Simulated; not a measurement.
Entries from a set of simulations; values are calculated unless marked as measured.

```cif
data_v16f
_symmetry_space_group_name_H-M 'P 1'
_symmetry_Int_Tables_number 1
_cell_length_a 5.2308
_cell_length_b 5.2308
_cell_length_c 25.5480
_cell_angle_alpha 90.000
_cell_angle_beta 90.000
_cell_angle_gamma 70.529
_cell_volume 659.05
loop_
_atom_site_label
_atom_site_type_symbol
_atom_site_fract_x
_atom_site_fract_y
_atom_site_fract_z
_atom_site_occupancy
V1 V 0.00000 0.00000 0.33271 1
V2 V 0.00000 0.50000 0.33271 1
V3 V 0.50000 0.00000 0.33271 1
V4 V 0.50000 0.50000 0.33271 1
V5 V 0.25000 0.25000 0.41629 1
V6 V 0.25000 0.75000 0.41629 1
V7 V 0.75000 0.25000 0.41629 1
V8 V 0.75000 0.75000 0.41629 1
V9 V 0.00239 0.00239 0.49798 1
V10 V 0.99550 0.50450 0.49884 1
V11 V 0.50450 0.99550 0.49884 1
V12 V 0.49761 0.49761 0.49798 1
V13 V 0.25000 0.25000 0.58884 1
V14 V 0.25000 0.75000 0.57314 1
V15 V 0.75000 0.25000 0.57314 1
V16 V 0.75000 0.75000 0.57289 1
F17 F 0.25000 0.25000 0.65826 1
_calc_subject 'Simulated STM of V(110)-(2x2)-F, top site'
_calc_method 'plane-wave DFT, PBE, built-in PAW; Tersoff-Hamann images (and 1 further level or step)'
_calc_program 'unnamed code'
_calc_settings_of_one_run 'cutoff 600 eV, 12×12×1 k-mesh, Fermi-Dirac occupations, smearing width 0.05 eV, surface V(110)-(2x2)-F, top site, biases (-0.05, -0.4, -1.2, 0.05, 0.4, 1.2) V, heights (3.5) Å'
_calc_cost '4 runs, 12 min in all on 4 threads of Intel Xeon 6975P-C (Granite Rapids), shared host (the runs of this entry)'
_calc_notes 'This run has no spin polarisation although its electron count is odd. The program’s warnings: k point list ram cut and xc potential rough in thin density. Windows of 0.1 eV or less hold few states of the mesh, so their images are sensitive to sampling. The in-plane cell was held at the value typed in, not relaxed. The main runs have no spin polarisation; a magnetic state could lie lower and would change these results.'
_calc_work_function '5.37 eV'
_calc_filled_states_sample_bias_minus_0p05_v_setpoint_the_mean_density_at_3p5_a 'corrugation 0.35 Å, highest over F'
_calc_filled_states_sample_bias_minus_0p4_v_setpoint_the_mean_density_at_3p5_a 'corrugation 0.11 Å, highest over V'
_calc_filled_states_sample_bias_minus_1p2_v_setpoint_the_mean_density_at_3p5_a 'corrugation 0.15 Å, highest over V'
_calc_empty_states_sample_bias_plus_0p05_v_setpoint_the_mean_density_at_3p5_a 'corrugation 0.16 Å, highest over F'
_calc_empty_states_sample_bias_plus_0p4_v_setpoint_the_mean_density_at_3p5_a 'corrugation 0.16 Å, highest over F'
_calc_empty_states_sample_bias_plus_1p2_v_setpoint_the_mean_density_at_3p5_a 'corrugation 0.037 Å, highest over F'
```

[Logs are printed without paths, hosts, clocks, repeated set-up lines and the standing remarks that a program may print on its own settings, such as how far it seeks lower states.]

[Hosts, paths, dates, database ids (printed as entryN), source tags and the programs' standing remarks are cut or masked in the printed files.]
